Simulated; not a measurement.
## Dielectric response of YN (110) films

Wanted: ε of rocksalt YN (110) by finite fields on slabs, and the band edges against the vacuum where run.

Calculated with an electronic-structure code; plane-wave DFT, PBE, built-in PAW (set soft_1); PAW set soft_1, in the first sound run; inputs show where later runs differ.

## 1. The structure

The cell holds 10 atoms: 5 Y and 5 N. Cell: a = 3.451 Å, b = 4.880 Å, c = 24.901 Å, α = 90.0°, β = 90.0°, γ = 90.0°. It derives from YN (rocksalt YN). Vacuum lies along c.

Structure file:

```xyz
10
Lattice="3.4507 0.0000 0.0000 0.0000 4.8800 0.0000 0.0000 0.0000 24.9014" Properties=species:S:1:pos:R:3
Y     1.7253    2.4400    9.0000
N     1.7253    0.0000    9.0000
Y     0.0000    0.0000   10.7253
N     0.0000    2.4400   10.7253
Y     1.7253    2.4400   12.4507
N     1.7253    0.0000   12.4507
Y     0.0000    0.0000   14.1760
N     0.0000    2.4400   14.1760
Y     1.7253    2.4400   15.9014
N     1.7253    0.0000   15.9014
```

## 2. Relaxation, 10 atoms, units 5

The structure is relaxed first, because levels and dipoles at a surface follow the positions of the outer atoms.

The input, input.yaml:

```yaml
crystal:
  lattice:
    - [3.45068109, 0.0, 0.0]
    - [0.0, 4.88, 0.0]
    - [0.0, 0.0, 24.9013621844]
  atoms:
    - { symbol: "Y", position: [0.5, 0.5, 0.3614260109] }
    - { symbol: "N", position: [0.5, 0.0, 0.3614260109] }
    - { symbol: "Y", position: [0.0, 0.0, 0.4307130054] }
    - { symbol: "N", position: [0.0, 0.5, 0.4307130054] }
    - { symbol: "Y", position: [0.5, 0.5, 0.5] }
    - { symbol: "N", position: [0.5, 0.0, 0.5] }
    - { symbol: "Y", position: [0.0, 0.0, 0.5692869946] }
    - { symbol: "N", position: [0.0, 0.5, 0.5692869946] }
    - { symbol: "Y", position: [0.5, 0.5, 0.6385739891] }
    - { symbol: "N", position: [0.5, 0.0, 0.6385739891] }
kpoints:
  mp_grid: { grid: [10, 8, 1] }
hamiltonian:
  xc: pbe
  pseudopotentials: { kind: paw, paw: { folder: soft_1 } }
scf:
  occupations: { method: fermi_dirac, width: 0.03 }
  convergence: { dr2_threshold: 1.0e-09 }
efield:
  axis: 3
  dipole_correction: true
  ramp_position: 0.97
  ramp_width: 0.06
relax:
  f_tol: 0.003
  max_steps: 100
output:
  eigenvalues: true
  write_potential: true
  write_density: true
  volumetric_format: npy
```

Started as:

```bash
$ dft run input.yaml --threads 4 --pin off --max-ram 8192MiB --backend cpu --events-out ev --progress --plain --runs-dir out
```

Numbers of over 12 decimals in the logs are rounded to 6 here.

Output:

```text
Engine: dft, aarch64-unknown-linux-gnu
Pseudopotentials: kind: paw
Pseudopotential: Y, paw, valence charge 11, recommended cutoff 420 eV (normal), soft_1/Y.paw
Pseudopotential: N, paw, valence charge 5, recommended cutoff 420 eV (normal), soft_1/N.paw
Functional definition: PBE
  parameter kappa = 0.804
  parameter beta = 0.066725
  exchange = pbe_x(kappa = kappa, mu = beta*pi^2/3)
  correlation = pbe_c(beta = beta)
Crystal: 10 atoms, lattice volume = 419.322 Å³
Basis set: ecut = 420 eV, 8169 PW (Γ), exchange–correlation on 48×72×360 points (8 copies of the dense FFT grid, shifted against one another)
Bands: 50, of which v1, the nominal top of the filled ones, is band 40 counted from 1 (39 counted from 0)
Symmetry: 4 space group operations
k-points: 30 of 80
Non-local potential: Y, projectors of the file, l = 0: 3, l = 1: 2, l = 2: 2, l = 3: 1
Non-local potential: N, projectors of the file, l = 0: 2, l = 1: 2, l = 2: 1
PAW form: soft (Blöchl's): semilocal exchange-correlation on the pseudo side does not see the compensation charge
PAW one-centre angular grid: Y, 590 points (default); XC on 64 Gauss nodes
PAW one-centre angular grid: N, 110 points (default); XC on 64 Gauss nodes
Initial density: superposition of atomic densities (neutral atoms: chi_scale 0, normalization atom)
Initial wavefunctions: pseudopotential atomic-orbital guess
Functional: x = pbe(κ = 0.804, μ = 0.219515), c = pbe(β = 0.066725)
SCF iter   1: F=—  HF=-21192.281458 eV  |F-HF|=—  |Δ(HF+E_count)|=         —  Δρ=9.63e-2  dr2=6.72e1  ethr=3.10e-3  p=0.000 e·Å  D=3.82e-14 V/Å  ΔV_dip=-0.00 eV  dr2_dipole=1.04e-8  V_vac-E_F(+/−)=9.69/9.69 eV  ⟨swp⟩=8.8  Hψ=7352  notcnv=0  defer=1
efield: sawtooth ramp at fractional position 0.9700 (set: `efield.ramp_position`, or a place that a band, a saddle search or an elastic batch's reference lends), width 0.0600; the density the first Hamiltonian is built on has a dipole p = 0.000 e·Å; the dipole correction subtracts the counter field D = 3.82e-14 V/Å, which shifts the + side's vacuum level by -0.00 eV against the − side's; the planar-averaged density in the ramp window peaks in size at 5.2e-7 e/Å³
preconditioner: auto → Resta (q_TF=auto, 2.070 Å⁻¹)  ε∞=1.9  [insulator: Δε(μ)=2.217 eV  Ē_g=16.045 eV  σ=0.030 eV  W_gap=1.00  n_scr=56 (ndim 8)  ℏωp=15.2 eV  f_vac=0.545  D(μ)=0.00/eV (n_scr^D=0)  ε∞_Penn≈1.9  vacuum switching on, ρ_ref=1.9e-2 e/Å³]
SCF iter   2: F=—  HF=-21181.573298 eV  |F-HF|=—  |Δ(HF+E_count)|=    1.07e1  Δρ=9.08e-2  dr2=4.00e1  ethr=3.10e-3  p=-0.000 e·Å  D=-2.46e-5 V/Å  ΔV_dip=0.00 eV  dr2_dipole=8.35e-6  V_vac-E_F(+/−)=3.19/3.19 eV  ⟨swp⟩=5.1  Hψ=4582  notcnv=0  defer=119
preconditioner: auto → LDOS  [metal: Δε(μ)=0.022 eV  Ē_g=6.555 eV  σ=0.030 eV  W_gap=0.18  n_scr=56 (ndim 8)  ℏωp=11.5 eV  f_vac=0.566  D(μ)=4.47/eV (n_scr^D=20)  β→1.0]
SCF iter   3: F=—  HF=-21175.997123 eV  |F-HF|=—  |Δ(HF+E_count)|=    5.58e0  Δρ=1.58e-2  dr2=3.88e0  ethr=3.10e-3  p=-0.000 e·Å  D=-3.61e-6 V/Å  ΔV_dip=0.00 eV  dr2_dipole=5.62e-9  V_vac-E_F(+/−)=5.23/5.23 eV  ⟨swp⟩=4.5  Hψ=3341  notcnv=0  defer=69
SCF iter   4: F=—  HF=-21176.711853 eV  |F-HF|=—  |Δ(HF+E_count)|=   7.15e-1  Δρ=2.71e-2  dr2=1.04e1  ethr=3.10e-3  p=0.000 e·Å  D=1.73e-5 V/Å  ΔV_dip=-0.00 eV  dr2_dipole=7.56e-7  V_vac-E_F(+/−)=1.53/1.53 eV  ⟨swp⟩=7.4  Hψ=5576  notcnv=0  defer=100  recentre
SCF iter   5: F=—  HF=-21175.230757 eV  |F-HF|=—  |Δ(HF+E_count)|=    1.48e0  Δρ=4.30e-3  dr2=2.13e-1  ethr=3.10e-3  p=0.000 e·Å  D=1.64e-6 V/Å  ΔV_dip=-0.00 eV  dr2_dipole=9.95e-12  V_vac-E_F(+/−)=3.43/3.43 eV  ⟨swp⟩=5.1  Hψ=3419  notcnv=0  defer=82
SCF iter   6: F=—  HF=-21175.208265 eV  |F-HF|=—  |Δ(HF+E_count)|=   2.25e-2  Δρ=2.04e-3  dr2=5.19e-2  ethr=2.66e-4  p=-0.000 e·Å  D=-1.47e-6 V/Å  ΔV_dip=0.00 eV  dr2_dipole=1.12e-9  V_vac-E_F(+/−)=2.97/2.97 eV  ⟨swp⟩=4.5  Hψ=2997  notcnv=0  defer=85
SCF iter   7: F=—  HF=-21175.205392 eV  |F-HF|=—  |Δ(HF+E_count)|=   2.87e-3  Δρ=1.20e-3  dr2=9.01e-3  ethr=6.49e-5  p=-0.000 e·Å  D=-3.24e-7 V/Å  ΔV_dip=0.00 eV  dr2_dipole=6.65e-10  V_vac-E_F(+/−)=2.81/2.81 eV  ⟨swp⟩=4.0  Hψ=2509  notcnv=0  defer=91
SCF iter   8: F=—  HF=-21175.204954 eV  |F-HF|=—  |Δ(HF+E_count)|=   4.38e-4  Δρ=4.60e-4  dr2=1.11e-3  ethr=1.13e-5  p=-0.000 e·Å  D=-3.80e-8 V/Å  ΔV_dip=0.00 eV  dr2_dipole=8.26e-12  V_vac-E_F(+/−)=2.82/2.82 eV  ⟨swp⟩=2.4  Hψ=2256  notcnv=0  defer=88
SCF iter   9: F=—  HF=-21175.205265 eV  |F-HF|=—  |Δ(HF+E_count)|=   3.10e-4  Δρ=2.06e-4  dr2=5.72e-4  ethr=1.39e-6  p=0.000 e·Å  D=8.87e-8 V/Å  ΔV_dip=-0.00 eV  dr2_dipole=9.72e-13  V_vac-E_F(+/−)=2.81/2.81 eV  ⟨swp⟩=2.1  Hψ=2065  notcnv=0  defer=88
SCF iter  10: F=—  HF=-21175.205326 eV  |F-HF|=—  |Δ(HF+E_count)|=   6.14e-5  Δρ=5.60e-5  dr2=2.07e-5  ethr=7.15e-7  p=0.000 e·Å  D=1.87e-7 V/Å  ΔV_dip=-0.00 eV  dr2_dipole=4.84e-12  V_vac-E_F(+/−)=2.79/2.79 eV  ⟨swp⟩=2.1  Hψ=1841  notcnv=0  defer=88
SCF iter  11: F=—  HF=-21175.205251 eV  |F-HF|=—  |Δ(HF+E_count)|=   7.48e-5  Δρ=1.87e-5  dr2=2.05e-6  ethr=2.58e-8  p=-0.000 e·Å  D=-2.21e-8 V/Å  ΔV_dip=0.00 eV  dr2_dipole=7.26e-13  V_vac-E_F(+/−)=2.79/2.79 eV  ⟨swp⟩=2.1  Hψ=2487  notcnv=0  defer=88
SCF iter  12: F=—  HF=-21175.205337 eV  |F-HF|=—  |Δ(HF+E_count)|=   8.56e-5  Δρ=7.73e-6  dr2=3.29e-7  ethr=2.56e-9  p=0.000 e·Å  D=9.60e-8 V/Å  ΔV_dip=-0.00 eV  dr2_dipole=3.61e-13  V_vac-E_F(+/−)=2.79/2.79 eV  ⟨swp⟩=2.1  Hψ=2498  notcnv=0  defer=88
SCF iter  13: F=—  HF=-21175.205337 eV  |F-HF|=—  |Δ(HF+E_count)|=   2.46e-7  Δρ=3.24e-6  dr2=5.34e-8  ethr=4.11e-10  p=-0.000 e·Å  D=-9.69e-8 V/Å  ΔV_dip=0.00 eV  dr2_dipole=2.10e-13  V_vac-E_F(+/−)=2.79/2.79 eV  ⟨swp⟩=2.1  Hψ=2438  notcnv=0  defer=88
SCF iter  14: F=—  HF=-21175.205337 eV  |F-HF|=—  |Δ(HF+E_count)|=   2.52e-8  Δρ=1.35e-6  dr2=8.91e-9  ethr=6.67e-11  p=0.000 e·Å  D=6.68e-8 V/Å  ΔV_dip=-0.00 eV  dr2_dipole=1.00e-12  V_vac-E_F(+/−)=2.79/2.79 eV  ⟨swp⟩=2.0  Hψ=2028  notcnv=0  defer=88
SCF iter  15: F=—  HF=-21175.205337 eV  |F-HF|=—  |Δ(HF+E_count)|=   9.77e-9  Δρ=5.67e-7  dr2=1.70e-9  ethr=1.11e-11  p=-0.000 e·Å  D=-8.64e-8 V/Å  ΔV_dip=0.00 eV  dr2_dipole=1.74e-12  V_vac-E_F(+/−)=2.79/2.79 eV  ⟨swp⟩=2.0  Hψ=2222  notcnv=0  defer=88
SCF iter  16: F=-21175.205337 eV  HF=-21175.205337 eV  |F-HF|=1.31e-10  |Δ(HF+E_count)|=   1.48e-9  Δρ=2.08e-7  dr2=2.21e-10  ethr=1.25e-12  p=0.000 e·Å  D=5.75e-8 V/Å  ΔV_dip=-0.00 eV  dr2_dipole=9.10e-13  V_vac-E_F(+/−)=2.79/2.79 eV  ⟨swp⟩=27.5  Hψ=12215  notcnv=0
SCF 1 converged in 16 iterations: F = -21175.205337 eV  dr2 = 2.21e-10
[...]
relax step   4: F+E_penalty+E_count = -21175.69225143 eV  Δ(F+E_penalty+E_count) = -8.210e-2 eV  max|allowed force component| = 7.176e-2 eV/Å  Δτ_max = 0.0583 Å  (11 SCF iters, accepted)
[...]
relax step   5: F+E_penalty+E_count = -21175.69271760 eV  Δ(F+E_penalty+E_count) = -4.662e-4 eV  max|allowed force component| = 4.997e-3 eV/Å  Δτ_max = 0.0049 Å  (11 SCF iters, accepted)
SCF iter   1: F=—  HF=-21175.692794 eV  |F-HF|=—  |Δ(HF+E_count)|=         —  Δρ=1.26e-4  dr2=3.09e-4  ethr=3.16e-6  p=-0.000 e·Å  D=-4.82e-8 V/Å  ΔV_dip=0.00 eV  dr2_dipole=3.16e-13  V_vac-E_F(+/−)=2.61/2.61 eV  ⟨swp⟩=2.0  Hψ=2365  notcnv=0  defer=9
efield: sawtooth ramp at fractional position 0.9700 (set: `efield.ramp_position`, or a place that a band, a saddle search or an elastic batch's reference lends), width 0.0600; the density the first Hamiltonian is built on has a dipole p = -0.000 e·Å; the dipole correction subtracts the counter field D = -4.82e-8 V/Å, which shifts the + side's vacuum level by +0.00 eV against the − side's; the planar-averaged density in the ramp window peaks in size at 3.7e-6 e/Å³
preconditioner: auto → LDOS  [insulator: Δε(μ)=0.070 eV  Ē_g=14.493 eV  σ=0.030 eV  W_gap=0.50  n_scr=56 (ndim 8)  ℏωp=15.2 eV  f_vac=0.588  D(μ)=0.87/eV (n_scr^D=4)  ε∞_Penn≈2.1  β→1.0]
SCF iter   2: F=—  HF=-21175.692912 eV  |F-HF|=—  |Δ(HF+E_count)|=   1.18e-4  Δρ=2.20e-4  dr2=1.14e-3  ethr=3.87e-7  p=0.000 e·Å  D=1.09e-7 V/Å  ΔV_dip=-0.00 eV  dr2_dipole=1.85e-12  V_vac-E_F(+/−)=2.63/2.63 eV  ⟨swp⟩=2.0  Hψ=2356  notcnv=0  defer=42  recentre
SCF iter   3: F=—  HF=-21175.692757 eV  |F-HF|=—  |Δ(HF+E_count)|=   1.56e-4  Δρ=7.84e-5  dr2=4.35e-5  ethr=3.87e-7  p=-0.000 e·Å  D=-3.47e-8 V/Å  ΔV_dip=0.00 eV  dr2_dipole=6.87e-14  V_vac-E_F(+/−)=2.61/2.61 eV  ⟨swp⟩=2.0  Hψ=2342  notcnv=0  defer=42
SCF iter   4: F=—  HF=-21175.692661 eV  |F-HF|=—  |Δ(HF+E_count)|=   9.56e-5  Δρ=2.37e-5  dr2=2.64e-6  ethr=5.43e-8  p=-0.000 e·Å  D=-5.38e-10 V/Å  ΔV_dip=0.00 eV  dr2_dipole=5.91e-15  V_vac-E_F(+/−)=2.61/2.61 eV  ⟨swp⟩=2.0  Hψ=1915  notcnv=0  defer=42
SCF iter   5: F=—  HF=-21175.692744 eV  |F-HF|=—  |Δ(HF+E_count)|=   8.30e-5  Δρ=6.70e-6  dr2=1.32e-7  ethr=3.30e-9  p=-0.000 e·Å  D=-7.17e-9 V/Å  ΔV_dip=0.00 eV  dr2_dipole=9.67e-15  V_vac-E_F(+/−)=2.61/2.61 eV  ⟨swp⟩=2.0  Hψ=2119  notcnv=0  defer=42
SCF iter   6: F=—  HF=-21175.692744 eV  |F-HF|=—  |Δ(HF+E_count)|=   3.44e-7  Δρ=1.72e-6  dr2=1.01e-8  ethr=1.65e-10  p=-0.000 e·Å  D=-1.38e-8 V/Å  ΔV_dip=0.00 eV  dr2_dipole=1.77e-15  V_vac-E_F(+/−)=2.61/2.61 eV  ⟨swp⟩=2.0  Hψ=2284  notcnv=0  defer=40
SCF iter   7: F=—  HF=-21175.692744 eV  |F-HF|=—  |Δ(HF+E_count)|=   6.54e-8  Δρ=7.19e-7  dr2=2.05e-9  ethr=1.26e-11  p=-0.000 e·Å  D=-1.28e-8 V/Å  ΔV_dip=0.00 eV  dr2_dipole=1.07e-14  V_vac-E_F(+/−)=2.61/2.61 eV  ⟨swp⟩=2.0  Hψ=2002  notcnv=0  defer=39
iter 8 did not close the SCF: its close was put off until two iterations running show no level that it waits for move by more than its bar (scf_convergence_deferred on its scf_iter line)
SCF iter   8: F=-21175.692744 eV  HF=-21175.692744 eV  |F-HF|=4.48e-9  |Δ(HF+E_count)|=   1.60e-8  Δρ=2.09e-7  dr2=1.18e-10  ethr=1.25e-12  p=0.000 e·Å  D=2.78e-10 V/Å  ΔV_dip=-0.00 eV  dr2_dipole=5.36e-15  V_vac-E_F(+/−)=2.61/2.61 eV  ⟨swp⟩=13.1  Hψ=9139  notcnv=0
iter 9 did not close the SCF: its close was put off until two iterations running show no level that it waits for move by more than its bar (scf_convergence_deferred on its scf_iter line)
SCF iter   9: F=-21175.692744 eV  HF=-21175.692744 eV  |F-HF|=1.24e-10  |Δ(HF+E_count)|=   4.42e-9  Δρ=4.37e-8  dr2=5.90e-12  ethr=1.00e-12  p=-0.000 e·Å  D=-2.35e-8 V/Å  ΔV_dip=0.00 eV  dr2_dipole=4.36e-14  V_vac-E_F(+/−)=2.61/2.61 eV  ⟨swp⟩=8.2  Hψ=7685  notcnv=0
SCF iter  10: F=-21175.692744 eV  HF=-21175.692744 eV  |F-HF|=7.28e-12  |Δ(HF+E_count)|=  1.56e-10  Δρ=2.85e-8  dr2=5.06e-12  ethr=1.00e-12  p=0.000 e·Å  D=1.84e-8 V/Å  ΔV_dip=-0.00 eV  dr2_dipole=8.72e-14  V_vac-E_F(+/−)=2.61/2.61 eV  ⟨swp⟩=5.5  Hψ=7024  notcnv=0
SCF 6 converged in 10 iterations: F = -21175.692744 eV  dr2 = 5.06e-12
relax step   6: F+E_penalty+E_count = -21175.69274443 eV  Δ(F+E_penalty+E_count) = -2.683e-5 eV  max|allowed force component| = 2.747e-3 eV/Å  Δτ_max = 0.0017 Å  (10 SCF iters, accepted)
WARN: The output density's exchange-correlation potential varies sharply where the density is thin. Do not read a vacuum level from v_tot or v_xc, or from such a field of the output density. On a cell that repeats whose density bears no net charge and no dipole along the vacuum's axis use v_es (v_loc + v_h of the components); under efield.dipole_correction with no amplitude use v_es + v_field, which holds any externa [...]
SCF converged after 10 iterations
Free energy (F): -21175.692744 eV
Harris-Foulkes:  -21175.692744 eV  (|F-HF|=7.28e-12)
Internal energy: -21175.689969 eV  (E = F + TS)
E sigma→0 (E₀):  -21175.691357 eV
Entropy (-TS):   -0.002775 eV (-0.278 meV/atom)
Fermi energy:    2.736264 eV
Dipole field:    D = -0.000000 V/Å  (p = -0.000001 e·Å, saw-weighted, corrected)
Work function:   Φ+ = 2.6136 eV   Φ− = 2.6136 eV
Levels:          The Fermi level and band energies are counted from a zero that moves with the ramp; work functions are not
--- Per-component energies (eV) ---
  E_band       = -1043.170975
  E_kinetic    = 2224.397903
  E_local      = -65267.289022  (includes V_loc(G=0)·N_el)
  E_nonlocal   = 304.941633
  E_hartree    = 31697.769748
  E_xc         = -1198.648357
  E_vxc        = -1414.800223  (∫ρ·V_xc dr)
  E_paw        = -14714.074699  (= ΣΔE_a)
  E_vpaw       = -285.965079  (= ΣTr[D̂ρ^β])
  E_aug_tail   = 0.004295  (compensation charges beyond the density's cutoff)
  E_efield     = 0.000000  (sawtooth field / dipole correction)
  E_vefield    = 0.000000  (∫n·V_field dr)
  E_ewald      = 25777.208531
  E_smearing   = -0.002775  (= −TS)
  E_closure    = -0.000000  (closes the sum)
  Σ components = -21175.692744   (vs F -21175.692744, Δ=0.00e0)
--- Forces (eV/Å), atoms counted from 1 ---
  atom   1  Y      0.00000000     0.00000000    -0.00241216
  atom   2  N     -0.00000000    -0.00000000     0.00123470
  atom   3  Y      0.00000000    -0.00000000    -0.00123718
  atom   4  N     -0.00000000    -0.00000000     0.00274714
  atom   5  Y      0.00000000     0.00000000    -0.00000226
  atom   6  N      0.00000000    -0.00000000    -0.00000132
  atom   7  Y     -0.00000000    -0.00000000     0.00123726
  atom   8  N      0.00000000    -0.00000000    -0.00274621
  atom   9  Y     -0.00000000     0.00000000     0.00241518
  atom  10  N      0.00000000    -0.00000000    -0.00123300
  max |Σ_I F_I| component: 2.15e-6 eV/Å
--- Band table (eV; the first three rows and the last of 30) ---
  k-point 0: bands = [... 36 lower, 2.0307, 2.0310, 2.1712, 2.7561, 2.7888, 3.3956, 3.5944, 4.8904, ... 6 higher]
  k-point 1: bands = [... 36 lower, 1.7130, 1.9773, 2.0253, 2.6794, 2.8170, 3.4122, 3.5954, 4.8481, ... 6 higher]
  k-point 2: bands = [... 36 lower, 0.9038, 1.8584, 1.9445, 2.5234, 2.8703, 3.4793, 3.6430, 4.8314, ... 6 higher]
  k-point 29: bands = [... 36 lower, 0.9537, 1.0894, 1.5897, 1.6076, 4.3357, 4.3585, 5.9942, 6.0702, ... 6 higher]
--- Relaxed structure (6 steps of the walk, 6 accepted, 0 SCFs on fresh bases) ---
  F+E_penalty+E_count = -21175.69274443 eV   max|allowed force component| = 2.747e-3 eV/Å
  atoms:
    - { symbol: Y, position: [0.5, 0.500000, 0.364814] }
    - { symbol: N, position: [0.5, 0, 0.367127] }
    - { symbol: Y, position: [1.2436736769912488e-18, 0, 0.427608] }
    - { symbol: N, position: [1.7339667275280166e-18, 0.500000, 0.426384] }
    - { symbol: Y, position: [0.5, 0.500000, 0.500000] }
    - { symbol: N, position: [0.5, 0, 0.500000] }
    - { symbol: Y, position: [-1.2436737451043231e-18, 0, 0.572392] }
    - { symbol: N, position: [-1.7339656508189812e-18, 0.500000, 0.573616] }
    - { symbol: Y, position: [0.5, 0.500000, 0.635185] }
    - { symbol: N, position: [0.5, 0, 0.632873] }
```

Run time: 2.7 min. Hardware: 4 threads of Arm Neoverse V1, shared host; peak memory 1 GiB; 11 min of CPU time.

Relaxation path:

```csv
step,energy less that of the first step (eV),largest force component (eV/Å)
1,0.0000,1.3728
2,-0.3216,1.2138
3,-0.4048,0.5403
4,-0.4869,0.0718
5,-0.4874,0.0050
6,-0.4874,0.0027
```

The run keeps the 4 symmetry operations that it works with, so distortions that break them were not tested.

The atoms that moved most (Å):

```csv
atom,dx,dy,dz,length
N10,0.000,0.000,-0.142,0.142
N2,0.000,0.000,0.142,0.142
N4,0.000,0.000,-0.108,0.108
N8,0.000,0.000,0.108,0.108
Y9,0.000,0.000,-0.084,0.084
Y1,0.000,0.000,0.084,0.084
Y7,0.000,0.000,0.077,0.077
Y3,0.000,0.000,-0.077,0.077
```

Final coordinates:

```xyz
10
Lattice="3.4507 0.0000 0.0000 0.0000 4.8800 0.0000 0.0000 0.0000 24.9014" Properties=species:S:1:pos:R:3
Y     1.7253    2.4400    9.0844
N     1.7253    0.0000    9.1420
Y     0.0000    0.0000   10.6480
N     0.0000    2.4400   10.6176
Y     1.7253    2.4400   12.4507
N     1.7253    0.0000   12.4507
Y     0.0000    0.0000   14.2533
N     0.0000    2.4400   14.2838
Y     1.7253    2.4400   15.8170
N     1.7253    0.0000   15.7594
```

This step gave:

```yaml
energy_at_zero_smearing: -21175.6914 eV
work_function_upper_face: 2.614 eV
dipole_along_the_normal: -5.93e-7 e·Å
```

Running mean over 1.725 Å of the planar mean; the ramp of the sawtooth is left out. The electron's electrostatic potential energy less the Fermi level by z:

```csv
z (Å),electron's electrostatic potential energy less the Fermi level (eV)
3.5,2.61
4.0,2.61
4.5,2.61
5.0,2.61
5.5,2.60
6.0,2.57
6.5,2.49
7.0,2.25
7.5,1.47
8.0,-1.01
8.5,-4.74
9.0,-7.32
9.5,-8.65
10.0,-9.05
10.5,-8.29
11.0,-7.57
11.5,-7.26
12.0,-7.51
12.5,-7.74
13.0,-7.43
13.5,-7.28
14.0,-7.69
14.5,-8.48
15.0,-9.08
15.5,-8.44
16.0,-6.95
16.5,-4.03
17.0,-0.349
17.5,1.71
18.0,2.32
18.5,2.51
19.0,2.58
19.5,2.60
20.0,2.61
20.5,2.61
21.0,2.61
21.5,2.61
```

The relaxation took 6 steps and lowered the energy by 0.49 eV; the largest force on the free atoms ends at 0.0027 eV/Å.

The work function of the upper face is 2.61 eV.

(Continued in part 2 of 4.)

[Logs are printed without paths, hosts, clocks, repeated set-up lines and the standing remarks that a program may print on its own settings, such as how far it seeks lower states.]

[Hosts, paths, dates, database ids (printed as entryN), source tags and the programs' standing remarks are cut or masked in the printed files.]

[Maps of the electrostatic potential energy from the program leave out the sawtooth potential of an applied field or a dipole correction, so their vacuum need not be flat; planar profiles and work functions include it.]
